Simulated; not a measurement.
# Pb (Fm-3m): ballistic conductance

Aim: how many channels does Pb (Fm-3m) offer at the Fermi level, and how does that depend on direction?

Calculated with an electronic-structure code; plane-wave DFT, PBE, PAW files; ballistic transport by layer matching (Landauer), zero bias.

This is a report of a sequence of runs, with most program output left out.

## 1. The structure

The structure is cubic, space group Fm-3m (No. 225). Conventional cell: a = 4.951 Å, b = 4.951 Å, c = 4.951 Å, α = 90.00°, β = 90.00°, γ = 90.00°. Pb has 12 Pb at 3.50 Å nearest.

## 2. Ground state

A single point of the primitive cell comes first: the pressure and the density of states show where the cell and the Fermi level stand, and the states by energy give velocity sums over the whole Fermi surface.

Input file input.yaml:

```yaml
crystal:
  lattice:
    - [0.0, 2.4754, 2.4754]
    - [2.4754, 0.0, 2.4754]
    - [2.4754, 2.4754, 0.0]
  atoms:
    - { symbol: Pb, position: [0.0, 0.0, 0.0] }
hamiltonian:
  xc: pbe
scf:
  occupations: { method: methfessel_paxton, width: 0.1 }
kpoints:
  mp_grid: { grid: [14, 14, 14] }
output:
  states_by_energy: { minimum_broadening: 0.025 }
  dos: { projected: false, e_range: [-8, 6], de: 0.05 }
  forces: true
  stress: true
```

Run with:

```sh
dft run input.yaml --threads 4 --pin off --max-ram 14336MiB --backend cpu --events-out ev --progress --plain --runs-dir out
```

Wall time 26 s (4 threads of Arm Neoverse V1, shared host); peak memory 0.84 GiB; 98 s of CPU time.

Numbers from this step:

```yaml
free_energy: -11906.4063 eV
fermi_energy: 11.00 eV
pressure: 2.409 GPa
```

The density of states has structure finer than the step of the table below, so its rows give means over 0.5 eV, whole bins alone (the curve runs from -8 to 4.85 eV). Peaks (eV: height): -6.80: 0.867, -2.35: 1.01, 2.10: 0.840.

Cut short of the highest computed levels, where the bands run out. Density of states against energy, zero at the Fermi level; means over each step:

```
energy (eV)  density of states (states/eV a cell)
       -7.5                                 0.636
       -7.0                                 0.688
       -6.5                                0.0431
       -6.0                                     0
       -5.5                                     0
       -5.0                                     0
       -4.5                                1.0e-5
       -4.0                                0.0902
       -3.5                                 0.233
       -3.0                                 0.432
       -2.5                                 0.824
       -2.0                                 0.782
       -1.5                                 0.368
       -1.0                                 0.484
       -0.5                                 0.519
        0.0                                 0.508
        0.5                                 0.536
        1.0                                 0.592
        1.5                                 0.669
        2.0                                 0.783
        2.5                                 0.773
        3.0                                 0.729
        3.5                                 0.674
        4.0                                 0.641
        4.5                                 0.596
```

The pressure of 2.4 GPa shows that this functional would expand the cell, by an amount that the stiffness sets; the lattice is kept as given.

## 3. Current along the normal of (100)

The cell is set up so that its first two vectors span the (100) plane. A perfect crystal passes every channel, so the count of right-moving states at the Fermi level is the result. The mesh across the current, 20×20, is finer than the density's, because channels open and close sharply across the zone. Energies from -0.27 to 0.27 eV in steps of 0.036 eV cover the slope of the Fermi function at 300 K, so the program can form a conductance.

System of this step: Pb. Symmetry: Fm-3m, No. 225, cubic system. The conventional cell has a = 4.951 Å, b = 4.951 Å, c = 4.951 Å, α = 90.00°, β = 90.00°, γ = 90.00°. Nearest to Pb lie 12 Pb at 3.50 Å. built on the (1 0 0) plane.

Input file input.yaml:

```yaml
crystal:
  lattice:
    - [3.5007442523, 0.0, 0.0]
    - [0.0, 3.5007442523, 0.0]
    - [0.0, 0.0, 4.9508]
  atoms:
    - { symbol: Pb, position: [0.0, 0.0, 0.0] }
    - { symbol: Pb, position: [0.5, 0.5, 0.5] }
hamiltonian:
  xc: pbe
scf:
  occupations: { method: methfessel_paxton, width: 0.1 }
kpoints:
  mp_grid: { grid: [11, 11, 8] }
output:
  transmission:
    leads: [[0, 0]]
    kmesh: [20, 20]
    e_range: [-0.27, 0.27]
    de: 0.036
```

It took 42 s on 4 threads; peak memory 0.41 GiB.

This step gave:

| Property | Result |
| --- | --- |
| free energy | -23812.7931 eV |
| energy at zero smearing | -23812.7929 eV |
| Fermi energy | 10.98 eV |
| cell area | 12.26 Å² |
| ballistic conductance of the lead | 9.88e14 S/m² |
| estimated errors of the lead's conductance | 0, 5.8, 0.1 % (band edges, k-mesh, distance from neutral) |
| lead conductance per cell | 1.563 G₀ |

Per spin. The open channels, zone mean, lead by energy, zero at the Fermi level:

```
energy (eV)  open channels, zone mean, lead
     -0.270                            1.47
     -0.234                            1.50
     -0.198                            1.58
     -0.162                            1.58
     -0.126                            1.56
     -0.090                            1.58
     -0.054                            1.56
     -0.018                            1.56
      0.018                            1.56
      0.054                            1.58
      0.090                            1.58
      0.126                            1.56
      0.162                            1.55
      0.198                            1.57
      0.234                            1.50
      0.270                            1.53
```

Open channels over k1 and k2. At -0.0180 eV from the Fermi level (the log's summary may quote the solved energy on the other side of it).

Values, 12 rows by 16 columns, each cell a mean:
```
2.00 2.00 2.00 2.00 0.48 0.80 1.16 1.40 1.40 1.40 1.04 0.80 0.72 2.00 2.00 2.00
1.68 2.00 2.00 2.00 1.84 2.00 2.00 2.00 2.00 2.00 2.00 2.00 1.84 2.00 2.00 2.00
0.16 1.04 1.76 2.00 2.00 2.00 2.00 2.00 2.00 2.00 2.00 2.00 2.00 2.00 1.64 0.92
0.00 0.80 2.00 2.00 2.00 1.84 1.60 1.60 1.60 1.60 1.60 1.92 2.00 2.00 2.00 0.40
0.16 1.28 2.00 2.00 2.00 1.60 1.00 1.00 1.00 1.00 1.00 1.80 2.00 2.00 2.00 1.04
0.20 1.40 2.00 2.00 2.00 1.60 1.00 1.00 1.00 1.00 1.00 1.80 2.00 2.00 2.00 1.20
0.20 1.40 2.00 2.00 2.00 1.60 1.00 1.00 1.00 1.00 1.00 1.80 2.00 2.00 2.00 1.20
0.04 0.92 2.00 2.00 2.00 1.68 1.20 1.20 1.20 1.20 1.20 1.84 2.00 2.00 2.00 0.56
0.00 0.56 1.76 2.00 2.00 2.00 2.00 2.00 2.00 2.00 2.00 2.00 2.00 2.00 1.64 0.28
1.04 2.00 2.00 2.00 2.00 2.00 2.00 2.00 2.00 2.00 2.00 2.00 2.00 2.00 2.00 2.00
2.00 2.00 2.00 2.00 1.12 1.60 1.72 1.80 1.80 1.80 1.68 1.60 1.20 2.00 2.00 2.00
2.00 2.00 2.00 1.04 0.00 0.00 0.24 0.40 0.40 0.40 0.16 0.00 0.16 1.28 2.00 2.00
```
Columns: k1 (b1) from -0.5 to 0.45; rows upwards: k2 (b2) from -0.5 to 0.45.

K parallel (0, 0); listed up to 1.5 Å⁻¹. Table of Im kz of the slowest decaying states by energy, zero at the Fermi level:

```
energy (eV)  decay 1 (Å⁻¹)  decay 2 (Å⁻¹)
     -0.270          0.657           1.29
     -0.234          0.652           1.28
     -0.198          0.647           1.28
     -0.162          0.642           1.28
     -0.126          0.637           1.28
     -0.090          0.632           1.28
     -0.054          0.627           1.27
     -0.018          0.622           1.27
      0.018          0.616           1.27
      0.054          0.611           1.27
      0.090          0.606           1.27
      0.126          0.600           1.26
      0.162          0.595           1.26
      0.198          0.590           1.26
      0.234          0.584           1.26
      0.270          0.578           1.25
```

The program's largest error estimate for it is 5.8 %, from the k-mesh.

By hand: G/A = G0 N/A = 7.748×10⁻⁵ S × 1.563 / 12.26×10⁻²⁰ m² = 0.988×10¹⁵ S/m², with N the thermal mean of the channels per spin.

## 4. Current along the normal of (110)

The cell is set up so that its first two vectors span the (110) plane. A perfect crystal passes every channel, so the count of right-moving states at the Fermi level is the result.

This run holds the same structure in another cell (b 3.501 → 4.951 Å, c 4.951 → 3.501 Å).

Input file input.yaml:

```yaml
crystal:
  lattice:
    - [3.5007442523, 0.0, 0.0]
    - [0.0, 4.9508, 0.0]
    - [0.0, 0.0, 3.5007442523]
  atoms:
    - { symbol: Pb, position: [0.0, 0.0, 0.0] }
    - { symbol: Pb, position: [0.5, 0.5, 0.5] }
hamiltonian:
  xc: pbe
scf:
  occupations: { method: methfessel_paxton, width: 0.1 }
kpoints:
  mp_grid: { grid: [11, 8, 11] }
output:
  transmission:
    leads: [[0, 0]]
    kmesh: [20, 16]
    e_range: [-0.27, 0.27]
    de: 0.036
```

Elapsed: 2 min, on 4 threads; peak memory 0.49 GiB.

This step gave:

- cell area: 17.33 Å²
- ballistic conductance of the lead: 8.80e14 S/m²
- estimated errors of the lead's conductance: 0, 7.4, 0.1 % (band edges, k-mesh, distance from neutral)
- lead conductance per cell: 1.968 G₀

Per spin. Table of open channels, zone mean, lead by energy, zero at the Fermi level:

```
energy (eV)  open channels, zone mean, lead
     -0.270                            1.96
     -0.234                            1.98
     -0.198                            1.97
     -0.162                            1.95
     -0.126                            1.90
     -0.090                            1.92
     -0.054                            1.98
     -0.018                            1.98
      0.018                            1.97
      0.054                            1.98
      0.090                            1.94
      0.126                            1.93
      0.162                            2.02
      0.198                            2.02
      0.234                            2.05
      0.270                            2.10
```

Open channels over k1 and k2. At -0.0180 eV from the Fermi level (the log's summary may quote the solved energy on the other side of it).

Values, 12 rows by 16 columns, each cell a mean:
```
2.00 2.00 2.00 2.00 1.80 1.30 1.90 2.00 2.00 2.00 1.85 1.15 2.00 2.00 2.00 2.00
2.80 2.00 2.00 2.00 2.40 1.60 1.30 1.50 1.50 1.50 1.20 1.80 2.40 2.00 2.00 2.00
3.60 2.00 2.00 3.20 3.00 2.20 1.00 1.00 1.00 1.00 1.00 2.60 3.10 2.90 2.00 2.00
0.30 1.70 2.00 2.60 2.75 2.85 2.10 1.50 1.50 1.50 2.40 2.80 2.75 2.45 2.00 1.60
0.00 0.60 1.80 2.00 2.00 2.40 3.00 3.00 3.00 3.00 3.00 2.20 2.00 2.00 1.70 0.30
0.15 1.15 1.90 2.00 2.00 2.40 3.00 3.00 3.00 3.00 3.00 2.20 2.00 2.00 1.85 0.95
0.00 0.50 1.70 2.00 2.00 2.40 3.00 3.00 3.00 3.00 3.00 2.20 2.00 2.00 1.55 0.25
0.20 1.40 2.00 2.40 2.50 2.70 2.40 2.00 2.00 2.00 2.60 2.60 2.50 2.30 2.00 1.20
2.80 2.00 2.00 3.40 3.00 2.40 1.20 1.00 1.00 1.00 1.30 2.70 3.15 3.05 2.00 2.00
3.20 2.00 2.00 2.00 2.70 1.90 1.15 1.25 1.25 1.25 1.10 2.20 2.60 2.00 2.00 2.00
2.00 2.00 2.00 2.00 1.80 1.20 1.80 2.00 2.00 2.00 1.70 1.10 2.00 2.00 2.00 2.00
2.00 2.00 2.00 3.20 0.45 0.95 2.00 2.00 2.00 2.00 2.00 0.60 1.10 2.90 2.00 2.00
```
Columns: k1 (b1) from -0.5 to 0.45; rows upwards: k2 (b2) from -0.5 to 0.438.

K parallel (0, 0); listed up to 1.5 Å⁻¹. Im kz of the slowest decaying states against energy, zero at the Fermi level:

```
energy (eV)  decay 1 (Å⁻¹)  decay 2 (Å⁻¹)  decay 3 (Å⁻¹)
     -0.270          0.671           1.14           1.19
     -0.234          0.666           1.14           1.18
     -0.198          0.661           1.14           1.18
     -0.162          0.656           1.14           1.18
     -0.126          0.651           1.13           1.18
     -0.090          0.646           1.13           1.18
     -0.054          0.641           1.13           1.18
     -0.018          0.636           1.13           1.17
      0.018          0.631           1.13           1.17
      0.054          0.625           1.12           1.17
      0.090          0.620           1.12           1.17
      0.126          0.614           1.12           1.17
      0.162          0.609           1.12           1.16
      0.198          0.603           1.12           1.16
      0.234          0.598           1.11           1.16
      0.270          0.592           1.11           1.16
```

The ballistic conductance of the lead is 8.8e14 S/m², 11 % under the 9.9e14 S/m² of the last finished run, no more than the error estimates, leads' steps apart, of 5.8 and 7.4 % together.

## 5. Current along the normal of (111)

The cell is set up so that its first two vectors span the (111) plane. A perfect crystal passes every channel, so the count of right-moving states at the Fermi level is the result.

System of this step: Pb. The structure is cubic, space group Fm-3m (No. 225). The conventional cell has a = 4.951 Å, b = 4.951 Å, c = 4.951 Å, α = 90.00°, β = 90.00°, γ = 90.00°. Pb has 12 Pb at 3.50 Å nearest. built on the (1 1 1) plane.

Input file input.yaml:

```yaml
crystal:
  lattice:
    - [3.5007442523, 0.0, 0.0]
    - [-1.7503721261, 3.0317334546, 0.0]
    - [1.7503721261, -1.0105778182, 2.8583457127]
  atoms:
    - { symbol: Pb, position: [0.0, 0.0, 0.0] }
hamiltonian:
  xc: pbe
scf:
  occupations: { method: methfessel_paxton, width: 0.1 }
kpoints:
  mp_grid: { grid: [14, 14, 14] }
output:
  transmission:
    leads: [[0, 0]]
    kmesh: [26, 26]
    e_range: [-0.27, 0.27]
    de: 0.036
```

The job ended after 16 s (4 threads; peak memory 0.34 GiB; 59 s of CPU time).

Numbers from this step:

* free energy: -11906.4063 eV
* Fermi energy: 11.00 eV
* cell area: 10.61 Å²
* ballistic conductance of the lead: 9.19e14 S/m²
* estimated errors of the lead's conductance: 0, 5, 0.1 % (band edges, k-mesh, distance from neutral)
* lead conductance per cell: 1.259 G₀

Per spin. The open channels, zone mean, lead by energy, zero at the Fermi level:

```
energy (eV)  open channels, zone mean, lead
     -0.270                            1.28
     -0.234                            1.29
     -0.198                            1.27
     -0.162                            1.25
     -0.126                            1.24
     -0.090                            1.24
     -0.054                            1.23
     -0.018                            1.26
      0.018                            1.24
      0.054                            1.30
      0.090                            1.32
      0.126                            1.32
      0.162                            1.32
      0.198                            1.32
      0.234                            1.31
      0.270                            1.32
```

Open channels over k1 and k2. At -0.0180 eV from the Fermi level (the log's summary may quote the solved energy on the other side of it).

Values, 12 rows by 16 columns, each cell a mean:
```
0.72 1.00 1.04 1.08 1.08 1.08 1.08 1.08 0.82 0.47 0.33 1.58 1.93 1.75 1.16 0.11
1.00 1.09 1.82 2.00 1.99 1.85 1.88 2.00 1.62 1.24 1.00 1.43 1.33 1.29 1.33 1.48
1.00 1.15 2.00 2.00 1.78 1.00 1.07 1.59 1.86 1.95 1.44 1.11 1.64 1.64 1.46 2.00
1.00 1.15 2.00 1.29 1.07 1.00 1.00 1.00 1.09 1.23 1.48 1.62 1.11 1.23 1.41 1.29
1.00 1.15 2.00 1.31 1.00 1.00 1.00 1.00 1.00 1.00 1.00 1.40 1.86 1.21 0.86 0.24
0.43 1.08 1.79 1.98 1.28 1.00 1.00 1.00 1.00 1.00 1.00 1.17 1.86 1.96 1.14 0.67
0.33 0.72 1.25 1.91 1.92 1.00 1.00 1.00 1.00 1.00 1.00 1.00 1.36 1.96 1.77 1.00
0.85 0.51 1.07 1.12 1.69 1.40 1.02 1.00 1.00 1.00 1.00 1.00 1.00 1.46 1.77 1.00
1.27 1.82 1.39 1.53 1.09 1.52 1.70 1.69 1.23 1.05 1.00 1.07 1.55 1.83 1.77 1.00
1.27 1.85 1.21 1.64 1.69 1.00 1.30 1.88 2.00 1.75 1.31 1.52 2.00 2.00 1.77 1.00
0.85 1.11 1.38 1.67 1.51 1.28 0.70 1.09 1.33 1.62 1.62 1.62 1.62 1.62 1.19 1.00
0.05 0.45 1.08 1.50 1.50 1.01 0.55 0.25 0.54 0.89 1.00 1.00 1.00 1.00 1.00 0.72
```
Columns: k1 (b1) from -0.5 to 0.462; rows upwards: k2 (b2) from -0.5 to 0.462.

K parallel (0, 0); listed up to 1.5 Å⁻¹. Table of Im kz of the slowest decaying states by energy, zero at the Fermi level:

```
energy (eV)  decay 1 (Å⁻¹)  decay 2 (Å⁻¹)  decay 3 (Å⁻¹)
     -0.270           1.08           1.40           1.49
     -0.234           1.08           1.39           1.49
     -0.198           1.08           1.39           1.49
     -0.162           1.08           1.39           1.48
     -0.126           1.08           1.39           1.48
     -0.090           1.07           1.39           1.48
     -0.054           1.07           1.39           1.48
     -0.018           1.07           1.39           1.47
      0.018           1.07           1.39           1.47
      0.054           1.06           1.39           1.47
      0.090           1.06           1.39           1.47
      0.126           1.06           1.39           1.46
      0.162           1.06           1.39           1.46
      0.198           1.05           1.39           1.46
      0.234           1.05           1.39           1.46
      0.270           1.05           1.39           1.46
```

The ballistic conductance of the lead is 9.2e14 S/m², 4.4 % over the 8.8e14 S/m² of the last finished run, within the error estimates, leads' steps apart, of 7.4 and 5 %.

(Continued in part 2 of 2.)

[Logs are printed without paths, hosts, clocks, repeated set-up lines and the standing remarks that a program may print on its own settings, such as how far it seeks lower states.]

[Hosts, paths, dates, database ids (printed as entryN), source tags and the programs' standing remarks are cut or masked in the printed files.]
